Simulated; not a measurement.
Records of electronic-structure calculations.

```
! title: A hypothetical structure for GaSn3C3N
! method: DFT, r2SCAN, plane-wave PAW, files of the set soft_1, scalar-relativistic, no spin, cell and ions relaxed at zero pressure; PAW set soft_1
! program: unnamed code
! settings: cutoff 500 eV, 5×8×5 k-mesh, Fermi-Dirac occupations, smearing width 0.05 eV, PAW set soft 1
! cost: 1 run, 2.2 min in all on 4 threads of Arm Neoverse V1, shared host (the runs of this entry)
! space group, relaxed: Pm
! conventional cell: a = 5.676, b = 3.498, c = 6.018 Å; α = 90.0°, β = 90.1°, γ = 90.0°
! volume per atom: 14.94 Å³ (guess 14.44)
CELL_PARAMETERS angstrom
5.67560 0.00000 0.05965
0.00000 3.49808 0.00000
-0.04872 0.00000 6.01829
ATOMIC_POSITIONS crystal
Sn 0.99812 0.50000 0.16562
Sn 0.49702 0.00000 0.33505
Sn 0.99618 0.00000 0.67489
Ga 0.49226 0.50000 0.83989
N 0.61326 0.00000 0.67987
C 0.11702 0.00000 0.33903
C 0.61753 0.50000 0.15793
C 0.13412 0.50000 0.83243
```

[Logs are printed without paths, hosts, clocks, repeated set-up lines and the standing remarks that a program may print on its own settings, such as how far it seeks lower states.]

[Hosts, paths, dates, database ids (printed as entryN), source tags and the programs' standing remarks are cut or masked in the printed files.]
